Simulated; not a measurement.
# Scatterers in a linear Na chain, part 4 of 5

Aim: how strongly do single defects scatter electrons in this chain?

DFT LDA, plane waves, PAW; relaxation of a chain's period (the session's first sound run).

So far, conductance of the junction (G₀): step 5 (the open system, 14 atoms, spin none) 0.304.

## (7) Relaxation of the scattering region, 12 atoms, spin collinear

This step: DFT LDA, plane waves, PAW; relaxation of a junction in a chain, ends held.

System of this step: linear Na chain, two Na replaced by Mn, 2 periods apart. The cell holds 12 atoms: 10 Na and 2 Mn. Its edges and angles: a = 7.500 Å, b = 7.500 Å, c = 38.145 Å, α = 90.0°, β = 90.0°, γ = 90.0°. Regions: held atoms, 8 atoms (8 Na); free atoms, 4 atoms (2 Na and 2 Mn). Vacuum lies along a and b. The structure's axis is c.

4 atoms at the defect are free to relax, while 8 stay where the perfect chain has them, so that the ends still repeat as a lead.

The input, input.yaml:

```yaml
crystal:
  lattice:
    - [7.5, 0.0, 0.0]
    - [0.0, 7.5, 0.0]
    - [0.0, 0.0, 38.1448367835]
  atoms:
    - { symbol: Na, position: [0.5, 0.5, 0.0] }
    - { symbol: Na, position: [0.5, 0.5, 0.085456819] }
    - { symbol: Na, position: [0.5, 0.5, 0.170913637] }
    - { symbol: Na, position: [0.5, 0.5, 0.256370456] }
    - { symbol: Na, position: [0.5, 0.5, 0.341827275] }
    - { symbol: Mn, position: [0.5, 0.5, 0.420913637], spin: 4.0 }
    - { symbol: Na, position: [0.5, 0.5, 0.5] }
    - { symbol: Mn, position: [0.5, 0.5, 0.579086363], spin: 4.0 }
    - { symbol: Na, position: [0.5, 0.5, 0.658172725] }
    - { symbol: Na, position: [0.5, 0.5, 0.743629544] }
    - { symbol: Na, position: [0.5, 0.5, 0.829086363] }
    - { symbol: Na, position: [0.5, 0.5, 0.914543181] }
magnetization:
  spin_polarized: true
kpoints:
  mp_grid: { grid: [1, 1, 2] }
scf:
  occupations: { method: fermi_dirac, width: 0.05 }
hamiltonian:
  xc: lda
relax:
  constraints: [{ sites: [0, 1, 2, 3, 8, 9, 10, 11] }]
  f_tol: 0.03
  max_steps: 40
```

Started as:

```console
$ dft run input.yaml --threads 4 --pin off --max-ram 8192MiB --backend cpu --events-out ev --progress --plain --runs-dir out
```

Numbers of over 12 decimals in the logs are rounded to 6 here.

The program printed:

```text
Warning: crystal.symmetry: narrowed to the stabiliser of the relax constraints — unitary ops 16 → 8; lowered at sites 4, 8 (the operations that carried what is held of a site onto what its image site leaves free; the constrained walk keeps no symmetry that its constraints do not admit)
[...]
Crystal: 12 atoms, lattice volume = 2145.647 Å³
Basis set: ecut = 420 eV, 41967 PW (Γ)
Bands: 77, of which v1, the nominal top of the filled ones, is band 60 counted from 1 (59 counted from 0)
Symmetry: 8 space group operations
k-points: 2
[...]
Starting moments: Σ|m| = 8 μB on 2 of 12 sites
[...]
SCF iter   1: F=—  HF=-22332.925118 eV  |F-HF|=—  |Δ(HF+E_count)|=         —  Δρ=1.29e-2 (↑1.29e-2 ↓5.87e-3)  dr2=1.40e1  dr2_m=3.65e-1  M=8.743 μB ∫|m|=8.819 μB  β_m=0.30  ethr=3.10e-3  ⟨swp⟩=12.5  Hψ=1345  notcnv=0  defer=1
[...]
spin=Collinear: LDOS preconditioning applied to the charge; magnetization (m = ρ↑ − ρ↓) channel mixes plain (no charge-response kernel on spin).
SCF iter   2: F=—  HF=-22333.093581 eV  |F-HF|=—  |Δ(HF+E_count)|=   1.68e-1  Δρ=8.60e-3 (↑8.60e-3 ↓2.44e-3)  dr2=5.74e0  dr2_m=3.16e-1  M=8.994 μB ∫|m|=9.172 μB  β_m=0.56  ethr=3.10e-3  ⟨swp⟩=3.0  Hψ=466  notcnv=0  defer=8
[...]
SCF iter  19: F=-22334.099351 eV  HF=-22334.099365 eV  |F-HF|=1.42e-5  |Δ(HF+E_count)|=   3.30e-7  Δρ=1.71e-5 (↑1.01e-6 ↓1.71e-5)  dr2=1.51e-5  dr2_m=1.40e-6  M=9.444 μB ∫|m|=9.693 μB  ethr=7.47e-9  ⟨swp⟩=3.0  Hψ=813  notcnv=0
SCF 1 converged in 19 iterations: F = -22334.099351 eV  dr2 = 1.51e-5
[...]
relax step   1: F+E_penalty+E_count = -22334.09935092 eV  Δ(F+E_penalty+E_count) = +0.000e0 eV  max|allowed force component| = 5.773e-2 eV/Å  Δτ_max = 0.0000 Å  (19 SCF iters, dr2 threshold 2.25e-5 eV, accepted)
[...]
Starting moments: Σ|m| = 8 μB on 2 of 12 sites; this step starts from the density that it was given
[...]
SCF iter   7: F=-22334.099880 eV  HF=-22334.099880 eV  |F-HF|=1.73e-8  |Δ(HF+E_count)|=   1.16e-9  Δρ=5.69e-7 (↑1.38e-7 ↓5.69e-7)  dr2=1.86e-8  dr2_m=1.38e-9  M=9.445 μB ∫|m|=9.693 μB  ethr=2.86e-12  ⟨swp⟩=1.0  Hψ=894  notcnv=0
SCF 2 converged in 7 iterations: F = -22334.099880 eV  dr2 = 1.86e-8
relax step   2: F+E_penalty+E_count = -22334.09987978 eV  Δ(F+E_penalty+E_count) = -5.289e-4 eV  max|allowed force component| = 4.643e-2 eV/Å  Δτ_max = 0.0102 Å  (7 SCF iters, accepted)
SCF iter   1: F=—  HF=-22334.099535 eV  |F-HF|=—  |Δ(HF+E_count)|=         —  Δρ=4.73e-4 (↑4.06e-4 ↓4.73e-4)  dr2=1.57e-3  dr2_m=3.42e-3  M=9.447 μB ∫|m|=9.691 μB  β_m=0.65  ethr=1.28e-5  ⟨swp⟩=3.8  Hψ=741  notcnv=0  defer=16
[...]
SCF iter   9: F=-22334.100876 eV  HF=-22334.100876 eV  |F-HF|=2.04e-8  |Δ(HF+E_count)|=  4.95e-10  Δρ=6.59e-7 (↑7.15e-8 ↓6.59e-7)  dr2=2.19e-8  dr2_m=1.96e-9  M=9.451 μB ∫|m|=9.696 μB  ethr=2.48e-12  ⟨swp⟩=1.0  Hψ=893  notcnv=0
SCF 3 converged in 9 iterations: F = -22334.100876 eV  dr2 = 2.19e-8
relax step   3: F+E_penalty+E_count = -22334.10087608 eV  Δ(F+E_penalty+E_count) = -9.963e-4 eV  max|allowed force component| = 2.516e-3 eV/Å  Δτ_max = 0.0467 Å  (9 SCF iters, accepted)
an SCF from antiferromagnetic starting moments (0.00, 0.00, 0.00, 0.00, 0.00, -4.37, 0.00, 4.37, 0.00, 0.00, 0.00, 0.00 Bohr magnetons, atom by atom) was not made, so that it is not known whether that order lies lower: the deck asks for what bars it, or types moments that do (magnetization.spin_polarized, in the input reference, names some of the keys), or the run goes by scf.lower_state_search: light, the default, which as a rule tries one only behind a close that has lost an order of both signs, or on which an open d or half-filled 4f shell of a PAW file has lost a moment that was set nearer to Hund's than to what is left; [rest of the remark cut]
SCF converged after 9 iterations
Magnetization: 9.4509 μB (64.7254 up, 55.2746 down)
Absolute magnetization: 9.6968 μB (∫|ρ↑−ρ↓|, with the PAW one-centre terms)
[...]
Per-site moments (μB) at R_I (Å): [(-0.000283167, 1.344641), (-0.00455476, 1.344641), (0.000136989, 1.344641), (-0.00525338, 1.321183), (0.00451531, 1.253759), (4.438680, 1.246358), (0.010703, 1.246358), (4.440443, 1.247251), (0.00488167, 1.253705), (-0.00575012, 1.344641), (0.000243843, 1.344641), (-0.00462718, 1.344641)]
Free energy (F): -22334.100876 eV
[...]
Internal energy: -22333.941942 eV  (E = F + TS)
E sigma→0 (E₀):  -22334.021409 eV
Entropy (-TS):   -0.158934 eV (-13.245 meV/atom)
Fermi energy:    -2.138465 eV
[...]
--- Forces (eV/Å), atoms counted from 1 ---
  atom   1  Na     0.00000000     0.00000000    -0.00107667
  atom   2  Na    -0.00000000     0.00000000     0.00763520
  atom   3  Na    -0.00000000     0.00000000    -0.01487107
  atom   4  Na    -0.00000000     0.00000000    -0.01977116
  atom   5  Na    -0.00000000     0.00000000     0.00020966
  atom   6  Mn    -0.00000000     0.00000000     0.00004902
  atom   7  Na    -0.00000000     0.00000000     0.00251621
  atom   8  Mn    -0.00000000     0.00000000    -0.00086579
  atom   9  Na     0.00000000     0.00000000     0.03233117
  atom  10  Na     0.00000000     0.00000000    -0.01260700
  atom  11  Na     0.00000000     0.00000000     0.01163929
  atom  12  Na     0.00000000     0.00000000    -0.00519169
  max |Σ_I F_I| component: 2.83e-6 eV/Å
--- Relaxed structure (3 steps of the walk, 3 accepted, 0 SCFs on fresh bases) ---
  F+E_penalty+E_count = -22334.10087608 eV   max|allowed force component| = 2.516e-3 eV/Å
  atoms:
    - { symbol: Na, position: [0.5, 0.5, 0.0] }
    - { symbol: Na, position: [0.5, 0.5, 0.085457] }
    - { symbol: Na, position: [0.5, 0.5, 0.170914] }
    - { symbol: Na, position: [0.5, 0.5, 0.256370] }
    - { symbol: Na, position: [0.5, 0.5, 0.340336] }
    - { symbol: Mn, position: [0.5, 0.5, 0.420017] }
    - { symbol: Na, position: [0.5, 0.5, 0.499228] }
    - { symbol: Mn, position: [0.5, 0.5, 0.578495] }
    - { symbol: Na, position: [0.5, 0.5, 0.658173] }
    - { symbol: Na, position: [0.5, 0.5, 0.743630] }
    - { symbol: Na, position: [0.5, 0.5, 0.829086] }
    - { symbol: Na, position: [0.5, 0.5, 0.914543] }
```

Wall time 57 s (4 threads of Intel Xeon Platinum 8259CL at 2.50GHz (Skylake/Cascade Lake), shared host); peak memory 2.9 GiB.

Step by step:

```
step  energy less that of the first step (eV)  largest force component (eV/Å)
   1                                   0.0000                          0.0577
   2                                  -0.0005                          0.0464
   3                                  -0.0015                          0.0025
```

The atoms that moved most (Å):

```
atom     dx     dy      dz  length
 Na5  0.000  0.000  -0.057   0.057
 Mn6  0.000  0.000  -0.034   0.034
 Na7  0.000  0.000  -0.029   0.029
 Mn8  0.000  0.000  -0.023   0.023
```

Numbers from this step:

```yaml
energy_at_zero_smearing: -22334.0214 eV
total_moment: 9.451 μB
absolute_moment: 9.697 μB
```

Site moment by atom:

```
atom  site moment (μB)
 Na1              0.00
 Na2              0.00
 Na3              0.00
 Na4             -0.01
 Na5              0.00
 Mn6              4.44
 Na7              0.01
 Mn8              4.44
 Na9              0.00
Na10             -0.01
Na11              0.00
Na12              0.00
```

The largest force component on a free atom ends at 0.003 eV/Å, under the limit of 0.03. The first Mn ends nearest to Na at 3.02 Å and Na at 3.04 Å; its sphere holds +4.44 μB.

## (8) Transmission, 12 atoms, spin collinear

This step: DFT LDA, plane waves, PAW; transmission of a junction in a chain.

The transmission is computed for this geometry, now with spin, unlike the transmission run before, since moments are present or seeded here.

The input, input.yaml:

```yaml
crystal:
  lattice:
    - [7.5, 0.0, 0.0]
    - [0.0, 7.5, 0.0]
    - [0.0, 0.0, 38.1448367835]
  atoms:
    - { symbol: Na, position: [0.5, 0.5, 0.0] }
    - { symbol: Na, position: [0.5, 0.5, 0.085456819] }
    - { symbol: Na, position: [0.5, 0.5, 0.170913637] }
    - { symbol: Na, position: [0.5, 0.5, 0.256370456] }
    - { symbol: Na, position: [0.5, 0.5, 0.3403363878] }
    - { symbol: Mn, position: [0.5, 0.5, 0.4200172965], spin: 4.44 }
    - { symbol: Na, position: [0.5, 0.5, 0.4992278897] }
    - { symbol: Mn, position: [0.5, 0.5, 0.5784952175], spin: 4.44 }
    - { symbol: Na, position: [0.5, 0.5, 0.658172725] }
    - { symbol: Na, position: [0.5, 0.5, 0.743629544] }
    - { symbol: Na, position: [0.5, 0.5, 0.829086363] }
    - { symbol: Na, position: [0.5, 0.5, 0.914543181] }
magnetization:
  spin_polarized: true
kpoints:
  mp_grid: { grid: [1, 1, 4] }
scf:
  occupations: { method: fermi_dirac, width: 0.05 }
hamiltonian:
  xc: lda
output:
  transmission:
    e_range: [-2, 2]
    de: 0.035
    kmesh: [1, 1]
    reduced_basis: true
    leads: [[11, 0]]
  dos: { projected: true, e_range: [-4, 3] }
  write_potential: true
  write_density: true
  volumetric_format: npy
```

The program printed:

```text
[...]
Crystal: 12 atoms, lattice volume = 2145.647 Å³
Basis set: ecut = 420 eV, 41967 PW (Γ)
Bands: 78, of which v1, the nominal top of the filled ones, is band 60 counted from 1 (59 counted from 0)
Symmetry: 8 space group operations
[...]
k-points: 3 of 4 (time reversal used)
[...]
Starting moments: Σ|m| = 8.88 μB on 2 of 12 sites
[...]
SCF iter   1: F=—  HF=-22333.450414 eV  |F-HF|=—  |Δ(HF+E_count)|=         —  Δρ=8.68e-3 (↑8.68e-3 ↓8.12e-3)  dr2=1.12e1  dr2_m=4.99e-2  M=8.934 μB ∫|m|=9.144 μB  β_m=0.30  ethr=3.10e-3  ⟨swp⟩=12.0  Hψ=2097  notcnv=0  defer=2
[...]
SCF iter  23: F=-22334.100276 eV  HF=-22334.100276 eV  |F-HF|=6.00e-8  |Δ(HF+E_count)|=   1.95e-9  Δρ=1.18e-6 (↑1.23e-7 ↓1.18e-6)  dr2=6.44e-8  dr2_m=6.65e-9  M=9.578 μB ∫|m|=9.744 μB  ethr=9.96e-12  ⟨swp⟩=23.0  Hψ=2038  notcnv=0
SCF 1 converged in 23 iterations: F = -22334.100276 eV  dr2 = 6.44e-8
[...]
transmission: 96 of 576 steps passed
transmission: 144 of 576 steps passed
[...]
transmission: 576 of 576 steps passed
SCF converged after 23 iterations
Magnetization: 9.5784 μB (64.7892 up, 55.2108 down)
Absolute magnetization: 9.7443 μB (∫|ρ↑−ρ↓|, with the PAW one-centre terms)
[...]
Per-site moments (μB) at R_I (Å): [(0.00376594, 1.344641), (-0.0025748, 1.344641), (0.00422556, 1.344641), (-0.00346392, 1.321183), (0.00783523, 1.253759), (4.443663, 1.246358), (0.014926, 1.246358), (4.445539, 1.247251), (0.00830193, 1.253705), (-0.0038172, 1.344641), (0.0043045, 1.344641), (-0.00264023, 1.344641)]
Free energy (F): -22334.100276 eV
[...]
Internal energy: -22333.939738 eV  (E = F + TS)
E sigma→0 (E₀):  -22334.020007 eV
Entropy (-TS):   -0.160538 eV (-13.378 meV/atom)
Fermi energy:    -2.148339 eV
[...]
--- Band table (eV; the first three rows and the last of 6) ---
  k-point 0 ↑: bands = [... 56 lower, -5.5118, -5.4623, -4.7516, -4.5867, -3.0196, -2.8899, -2.7604, -2.4098, ... 14 higher]
  k-point 1 ↑: bands = [... 56 lower, -5.5118, -5.4623, -4.7516, -4.5867, -3.0165, -2.9053, -2.7282, -2.5034, ... 14 higher]
  k-point 2 ↑: bands = [... 56 lower, -5.5118, -5.4623, -4.7516, -4.5867, -3.0129, -2.9184, -2.6867, -2.5675, ... 14 higher]
  k-point 2 ↓: bands = [... 56 lower, -1.9903, -1.9850, -1.9805, -1.9758, -1.9758, -1.9610, -1.9581, -1.9447, ... 14 higher]
--- Transmission ---
  basis      : 497 plane waves across, 48 finite elements along
  points     : 1, standing for a mesh of 1 x 1
[...]
filled         : 10.2 meV over the level at which it is neutral
    channels       : 1.000000e0 up, 1.000000e0 down
[...]
junction   : crystal 0 to crystal 0, 1.63 to 36.51 Å
    transmission   : 9.857225e-1 up, 5.359597e-1 down
    error estimate : 2.371043e-4 up, 5.128807e-5 down from the reduction of the transverse basis, at the most 1.113080e-3 at 0.030000 eV
    conductance    : 1.0273e14 S/m² at 300 K (1.0290e14 on every other energy)
[...]
resistance     : 2.1470e-4 Ω µm² beyond half of each lead's own
```

The job ended after 1.9 min (4 threads; peak memory 3.2 GiB).

Numbers from this step:

* energy at zero smearing: -22334.0200 eV
* total moment: 9.578 μB
* absolute moment: 9.744 μB
* transmission at the energy nearest the Fermi level, spin up: 0.9857
* transmission at the energy nearest the Fermi level, spin down: 0.5360
* channels at the energy nearest the Fermi level, spin up: 1
* channels at the energy nearest the Fermi level, spin down: 1
* step of the lead's Hamiltonian: 29.9 meV
* conductance of the junction: 0.7458 G₀

The transmission by energy, zero at the Fermi level:

```
energy (eV)  spin up  spin down
     -2.000        0          0
     -1.895        0          0
     -1.790        0          0
     -1.685        0          0
     -1.615        0          0
     -1.510        0          0
     -1.405        0          0
     -1.300        0          0
     -1.195        0          0
     -1.090        0          0
     -0.985        0          0
     -0.915   4.0e-5          0
     -0.810   0.0544     0.0397
     -0.705    0.136     0.0844
     -0.600    0.237      0.134
     -0.495    0.408      0.195
     -0.390    0.641      0.269
     -0.285    0.834      0.354
     -0.215    0.909      0.413
     -0.110    0.964      0.500
     -0.005    0.986      0.536
      0.030    0.990      0.725
      0.100    0.995      0.960
      0.205    0.999      0.911
      0.310    1.000      0.952
      0.415    0.999      0.982
      0.485    1.000      0.993
      0.590    1.000      1.000
      0.695    0.999      0.999
      0.800    0.993      0.997
      0.905    0.978      0.995
      1.010    0.953      0.995
      1.115    0.916      0.997
      1.185    0.886      0.998
      1.290    0.833      1.000
      1.325    0.814      1.000
      1.395    0.775      1.000
      1.500    0.713      0.996
      1.605    0.650      0.989
      1.710    0.586      0.975
      1.815    0.520      0.953
      1.885    0.474      0.932
```

The open channels of the lead by energy, zero at the Fermi level:

```
energy (eV)  spin up  spin down
      -2.00        0          0
      -1.90        0          0
      -1.79        0          0
      -1.69        0          0
      -1.58        0          0
      -1.48        0          0
      -1.37        0          0
      -1.23        0          0
      -1.12        0          0
      -1.02        0          0
      -0.92        1          0
      -0.81        1          1
      -0.70        1          1
      -0.60        1          1
      -0.49        1          1
      -0.39        1          1
      -0.28        1          1
      -0.18        1          1
      -0.07        1          1
      -0.01        1          1
       0.07        1          1
       0.17        1          1
       0.28        1          1
       0.38        1          1
       0.48        1          1
       0.59        1          1
       0.69        1          1
       0.80        1          1
       0.91        1          1
       1.01        1          1
       1.11        1          1
       1.22        1          1
       1.36        1          1
       1.47        1          1
       1.57        1          1
       1.68        1          1
       1.78        1          1
       1.89        1          1
       1.99        1          1
```

Projected DOS an atom over height of the atomic layer and energy from the Fermi level. Layers: Na Na Na Na Na Mn Na Mn Na Na Na Na (hydrogen named only where alone); broadened by a Gaussian of 0.15 eV, since few k-points sample the long cell.

Ten even steps from '0' (0.0 states/eV) to '9' (10.7 states/eV), each cell a mean:
```
000000000000
000000000000
000000000000
000000000000
000005050000
000009090000
000002020000
000000000000
101100000110
111000000011
000000000000
000000000000
000001010000
000000000000
000000000000
000001010000
000001010000
000000000000
000001010000
000008080000
000007070000
000001010000
```
Columns: height of the atomic layer (Å) from 0 to 34.9; rows upwards: energy from the Fermi level (eV) from -3.98 to 1.47.

Site moment by atom:

```
atom  site moment (μB)
 Na1              0.00
 Na2              0.00
 Na3              0.00
 Na4              0.00
 Na5              0.01
 Mn6              4.44
 Na7              0.01
 Mn8              4.45
 Na9              0.01
Na10              0.00
Na11              0.00
Na12              0.00
```

The conductance is 0.746 G₀, with 1 spin-up and 1 spin-down channels open in the lead. The lead's Hamiltonian steps by 29.9 meV, which the program calls too much for a lead. The largest term of the program's error estimate is 13 %.

(Part 4 of 5 ends here.)

[Logs are printed without paths, hosts, clocks, repeated set-up lines and the standing remarks that a program may print on its own settings, such as how far it seeks lower states.]

[Hosts, paths, dates, database ids (printed as entryN), source tags and the programs' standing remarks are cut or masked in the printed files.]
